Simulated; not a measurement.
# Mo(100) / 5.0 Å / 7 layers Ta(100) / 4.5 Å / Mo(100): current against voltage, part 2 of 2

How does Mo(100) / 5.0 Å / 7 layers Ta(100) / 4.5 Å / Mo(100) conduct as the bias rises, and where does the voltage fall?

unnamed code; plane-wave DFT, PBE, PAW files; density and current solved under bias between two reservoirs (Landauer), atoms on ideal sites.

So far. Step 2 (With a voltage probe of 100 meV): The biased cycles converged, and the potential of a lead differs from one period to the next by at most 45 meV, within some hundredths of an eV as wanted.

**3. Coherent transport alone**

The probe is taken away, which leaves coherent transport: elastic scattering and the film's resonances stay, the loss of phase and energy in the film goes, and states bound in the film are filled by rule, by the side they lie on.

Input file input.yaml:

```yaml
crystal:
  lattice:
    - [3.147, 0.0, 0.0]
    - [0.0, 3.147, 0.0]
    - [0.0, 0.0, 78.4693859697]
  atoms:
    - { symbol: Mo, position: [0.0, 0.0, 0.0892067641] }
    - { symbol: Mo, position: [0.5, 0.5, 0.1092591702] }
    - { symbol: Mo, position: [0.0, 0.0, 0.1293115764] }
    - { symbol: Mo, position: [0.5, 0.5, 0.1493639826] }
    - { symbol: Mo, position: [0.0, 0.0, 0.1694163888] }
    - { symbol: Mo, position: [0.5, 0.5, 0.1894687949] }
    - { symbol: Mo, position: [0.0, 0.0, 0.2095212011] }
    - { symbol: Mo, position: [0.5, 0.5, 0.2295736073] }
    - { symbol: Mo, position: [0.0, 0.0, 0.2496260135] }
    - { symbol: Mo, position: [0.5, 0.5, 0.2696784197] }
    - { symbol: Mo, position: [0.0, 0.0, 0.2897308258] }
    - { symbol: Mo, position: [0.5, 0.5, 0.309783232] }
    - { symbol: Mo, position: [0.0, 0.0, 0.3298356382] }
    - { symbol: Mo, position: [0.5, 0.5, 0.3498880444] }
    - { symbol: Mo, position: [0.0, 0.0, 0.3699404505] }
    - { symbol: Ta, position: [0.5, 0.5, 0.4336595677] }
    - { symbol: Ta, position: [0.0, 0.0, 0.4568350304] }
    - { symbol: Ta, position: [0.5, 0.5, 0.4800104932] }
    - { symbol: Ta, position: [0.0, 0.0, 0.5031859559] }
    - { symbol: Ta, position: [0.5, 0.5, 0.5263614186] }
    - { symbol: Ta, position: [0.0, 0.0, 0.5495368813] }
    - { symbol: Ta, position: [0.5, 0.5, 0.572712344] }
    - { symbol: Mo, position: [0.0, 0.0, 0.6300595495] }
    - { symbol: Mo, position: [0.5, 0.5, 0.6501119556] }
    - { symbol: Mo, position: [0.0, 0.0, 0.6701643618] }
    - { symbol: Mo, position: [0.5, 0.5, 0.690216768] }
    - { symbol: Mo, position: [0.0, 0.0, 0.7102691742] }
    - { symbol: Mo, position: [0.5, 0.5, 0.7303215803] }
    - { symbol: Mo, position: [0.0, 0.0, 0.7503739865] }
    - { symbol: Mo, position: [0.5, 0.5, 0.7704263927] }
    - { symbol: Mo, position: [0.0, 0.0, 0.7904787989] }
    - { symbol: Mo, position: [0.5, 0.5, 0.8105312051] }
    - { symbol: Mo, position: [0.0, 0.0, 0.8305836112] }
    - { symbol: Mo, position: [0.5, 0.5, 0.8506360174] }
    - { symbol: Mo, position: [0.0, 0.0, 0.8706884236] }
    - { symbol: Mo, position: [0.5, 0.5, 0.8907408298] }
    - { symbol: Mo, position: [0.0, 0.0, 0.9107932359] }
kpoints:
  mp_grid: { grid: [6, 6, 1] }
hamiltonian:
  xc: pbe
scf:
  occupations: { method: fermi_dirac, width: 0.1 }
  max_iter: 80
output:
  current_voltage:
    leads: [[6, 8], [28, 30]]
    bias: [0.5]
    kmesh: [12, 12]
    de: 0.036
    electrode_ends: [14, 22]
  write_potential: true
  write_density: true
  volumetric_format: npy
```

Run with:

```sh
$ dft run input.yaml --threads 8 --pin off --max-ram 15360MiB --backend cpu --events-out ev --progress --plain --runs-dir out
```

Numbers of over 12 decimals in the logs are rounded to 6 here.

Output:

```text
[...]
Crystal: 37 atoms, lattice volume = 777.130 Å³
Basis set: ecut = 420 eV, 15311 PW (Γ)
Bands: 307, of which v1, the nominal top of the filled ones, is band 256 counted from 1 (255 counted from 0)
Symmetry: 8 space group operations
[...]
k-points: 10 of 36
[...]
SCF iter   1: F=—  HF=-218195.686716 eV  |F-HF|=—  |Δ(HF+E_count)|=         —  Δρ=1.25e-2  dr2=2.03e2  ethr=1.77e-3  ⟨swp⟩=7.3  Hψ=13118  notcnv=0
[...]
SCF iter  11: F=-218194.945712 eV  HF=-218194.945712 eV  |F-HF|=1.09e-8  |Δ(HF+E_count)|=   6.40e-9  Δρ=6.60e-7  dr2=1.57e-8  ethr=1.96e-11  ⟨swp⟩=8.5  Hψ=7272  notcnv=0
SCF 1 converged in 11 iterations: F = -218194.945712 eV  dr2 = 1.57e-8
[...]
bias +0 V, iteration  1: dr2 4.92e-2 eV, mean Fermi level 14.9374 eV
bias +0 V, iteration  2: dr2 1.66e-3 eV, mean Fermi level 14.9384 eV
bias +0 V, iteration  3: dr2 6.33e-4 eV, mean Fermi level 14.9387 eV
bias +0 V, iteration  4: dr2 2.36e-5 eV, mean Fermi level 14.9389 eV
bias +0 V, iteration  5: dr2 2.13e-6 eV, mean Fermi level 14.9391 eV
bias +0 V, iteration  6: dr2 3.42e-7 eV, mean Fermi level 14.9392 eV
bias +0 V, iteration  7: dr2 6.17e-8 eV, mean Fermi level 14.9393 eV
bias +0.5 V, iteration  1: dr2 8.83e2 eV, mean Fermi level 14.9625 eV
bias +0.5 V, iteration  2: dr2 5.15e1 eV, mean Fermi level 14.9634 eV
bias +0.5 V, iteration  3: dr2 7.00e0 eV, mean Fermi level 14.9623 eV
bias +0.5 V, iteration  4: dr2 3.19e-1 eV, mean Fermi level 14.9623 eV
bias +0.5 V, iteration  5: dr2 2.35e-2 eV, mean Fermi level 14.9619 eV
bias +0.5 V, iteration  6: dr2 1.08e-3 eV, mean Fermi level 14.9620 eV
bias +0.5 V, iteration  7: dr2 2.29e-4 eV, mean Fermi level 14.9620 eV
bias +0.5 V, iteration  8: dr2 1.97e-5 eV, mean Fermi level 14.9620 eV
bias +0.5 V, iteration  9: dr2 2.37e-6 eV, mean Fermi level 14.9620 eV
bias +0.5 V, iteration 10: dr2 7.88e-7 eV, mean Fermi level 14.9621 eV
bias +0.5 V, iteration 11: dr2 1.78e-7 eV, mean Fermi level 14.9621 eV
bias +0.5 V, iteration 12: dr2 2.32e-8 eV, mean Fermi level 14.9621 eV
transmission: 194 of 1932 steps passed
transmission: 387 of 1932 steps passed
[...]
transmission: 1960 of 1960 steps passed
[...]
SCF converged after 11 iterations
Free energy (F): -218194.945712 eV
[...]
Internal energy: -218193.946448 eV  (E = F + TS)
E sigma→0 (E₀):  -218194.446080 eV
Entropy (-TS):   -0.999263 eV (-27.007 meV/atom)
Fermi energy:    14.939386 eV
[...]
--- Band table (eV; the first three rows and the last of 10) ---
  k-point 0: bands = [... 252 lower, 14.5601, 14.5601, 14.6163, 14.6173, 14.8680, 14.8685, 14.9903, 14.9903, ... 47 higher]
  k-point 1: bands = [... 252 lower, 14.8329, 15.0178, 15.0179, 15.0899, 15.1103, 15.1316, 15.1566, 15.1567, ... 47 higher]
  k-point 2: bands = [... 252 lower, 14.7317, 14.7324, 14.7449, 14.7472, 14.7546, 14.8792, 14.9180, 15.0402, ... 47 higher]
  k-point 9: bands = [... 252 lower, 16.1521, 16.4872, 16.4872, 16.4980, 16.5022, 16.6546, 16.6550, 16.6579, ... 47 higher]
--- Current–voltage curve ---
[...]
electrodes : end at 29.03 and 49.44 Å
  density    : 472 bands, filled at a thermal energy of 1.000e-1 eV; current at 300 K
[...]
At 0 V the conductance is 3.6952e-6 S, 3.7312e13 S/m².
  At 0.5 V, more electrons lie in bound states, which couple to no lead and are filled by their side, than have moved since 0 V: before a thin film that holds them the field can be low. See output.current_voltage.electrode_ends.
```

Run time: 23 min. Hardware: 8 threads of Arm Neoverse N1, shared host; peak memory 10 GiB; 2.4 h of CPU time.

Numbers from this step:

| Item | Value |
| --- | --- |
| conductance at 0 V | 3.73e13 S/m² |
| conductance at 0 V per cell | 0.04769 G₀ |
| current at 0.5 V | 1.76e-6 A |
| voltage drop at 0.5 V | 0.4800 V |
| I/V at the lowest positive bias, per cell | 0.04535 G₀ |

Cell area 9.904 Å². Current through one cell, I against bias:

| bias (V) | current through one cell, I (μA) |
| --- | --- |
| 0.000 | 0 |
| 0.500 | 1.76 |

Curves for up to five of the biases; the window between the two Fermi levels is ±V/2. Table of transmission per spin, zone mean by energy, zero at the mean Fermi level; read off at these points:

```
energy (eV)     0 V    0.5 V
     -0.540       -  0.00728
     -0.504       -   0.0134
     -0.468       -   0.0258
     -0.432       -   0.0335
     -0.396       -   0.0132
     -0.360       -   0.0237
     -0.324       -   0.0389
     -0.288  0.0208   0.0245
     -0.252  0.0128   0.0309
     -0.216  0.0749   0.0572
     -0.180  0.0712   0.0641
     -0.144  0.0707   0.0389
     -0.108  0.0595   0.0225
     -0.072  0.0763   0.0427
     -0.036  0.0958   0.0295
      0.000  0.0167   0.0250
      0.036  0.0361   0.0234
      0.072  0.0659   0.0263
      0.108  0.0296   0.0371
      0.144  0.0167   0.0679
      0.180  0.0271   0.0455
      0.216  0.0843   0.0620
      0.252  0.0489    0.124
      0.288  0.0940   0.0838
      0.324       -   0.0712
      0.360       -   0.0768
      0.396       -    0.108
      0.432       -   0.0870
      0.468       -   0.0827
      0.504       -   0.0657
      0.540       -   0.0559
```

Open channels of the leads at 0 V, zone mean against energy, zero at the Fermi level:

```
energy (eV)  channels left  channels right
     -0.288           1.68            1.68
     -0.252           1.60            1.60
     -0.216           1.62            1.62
     -0.180           1.62            1.62
     -0.144           1.62            1.62
     -0.108           1.62            1.62
     -0.072           1.51            1.51
     -0.036           1.49            1.49
      0.000           1.49            1.49
      0.036           1.54            1.54
      0.072           1.54            1.54
      0.108           1.51            1.51
      0.144           1.40            1.40
      0.180           1.79            1.79
      0.216           2.01            2.01
      0.252           2.04            2.04
      0.288           2.04            2.04
```

Table of Hartree potential energy less that at 0 V, planar mean, 0.5 V by z:

| z (Å) | Hartree potential energy less that at 0 V, planar mean, 0.5 V (eV) |
| --- | --- |
| 2 | 0.128 |
| 4 | 0.228 |
| 6 | 0.279 |
| 8 | 0.273 |
| 10 | 0.273 |
| 12 | 0.272 |
| 14 | 0.269 |
| 16 | 0.268 |
| 18 | 0.267 |
| 20 | 0.265 |
| 22 | 0.263 |
| 24 | 0.262 |
| 26 | 0.259 |
| 28 | 0.248 |
| 30 | 0.246 |
| 32 | 0.101 |
| 34 | -0.00420 |
| 36 | -0.0841 |
| 38 | -0.124 |
| 40 | -0.131 |
| 42 | -0.155 |
| 44 | -0.151 |
| 46 | -0.124 |
| 48 | -0.175 |
| 50 | -0.215 |
| 52 | -0.216 |
| 54 | -0.216 |
| 56 | -0.217 |
| 58 | -0.214 |
| 60 | -0.217 |
| 62 | -0.221 |
| 64 | -0.223 |
| 66 | -0.225 |
| 68 | -0.227 |
| 70 | -0.228 |
| 72 | -0.229 |
| 74 | -0.202 |
| 76 | -0.105 |
| 78 | -9.2e-4 |

The conductance at 0 V is 3.7e13 S/m², 26 % under the 5.0e13 S/m² of the last finished run.

**4. Results**

```
conductance at 0 V, with the probe       : 5.0e13 S/m²
current density at 0.5 V, with the probe : 2.46e13 A/m²
voltage drop at 0.5 V, with the probe    : 0.466 V
```

What this shows: With the voltage probe the junction passes 2.5e13 A/m² at 0.5 V and has a conductance of 5.0e13 S/m² at 0 V. With 0.064 G0 per surface cell the junction lies between tunnelling and contact. 93.3 % of the bias falls between the cuts in the two leads at 0.5 V, the rest at the reservoirs. On every other k-point the current with the probe differs by up to 18 % (at 0.5 V), so the mesh isn't converged. On every other k-point the current without the probe differs by up to 84 % (at 0.5 V), so these currents give the order of magnitude alone. With the voltage probe the current at 0.5 V is 1.39 times that of coherent transport alone, a difference no larger than the currents' own change on the half mesh. Spin-orbit coupling is left out, which matters for Ta. Ta(100) is compressed by 4.7 % in plane to fit Mo(100), at its own atomic volume.

[Logs are printed without paths, hosts, clocks, repeated set-up lines and the standing remarks that a program may print on its own settings, such as how far it seeks lower states.]

[Hosts, paths, dates, database ids (printed as entryN), source tags and the programs' standing remarks are cut or masked in the printed files.]
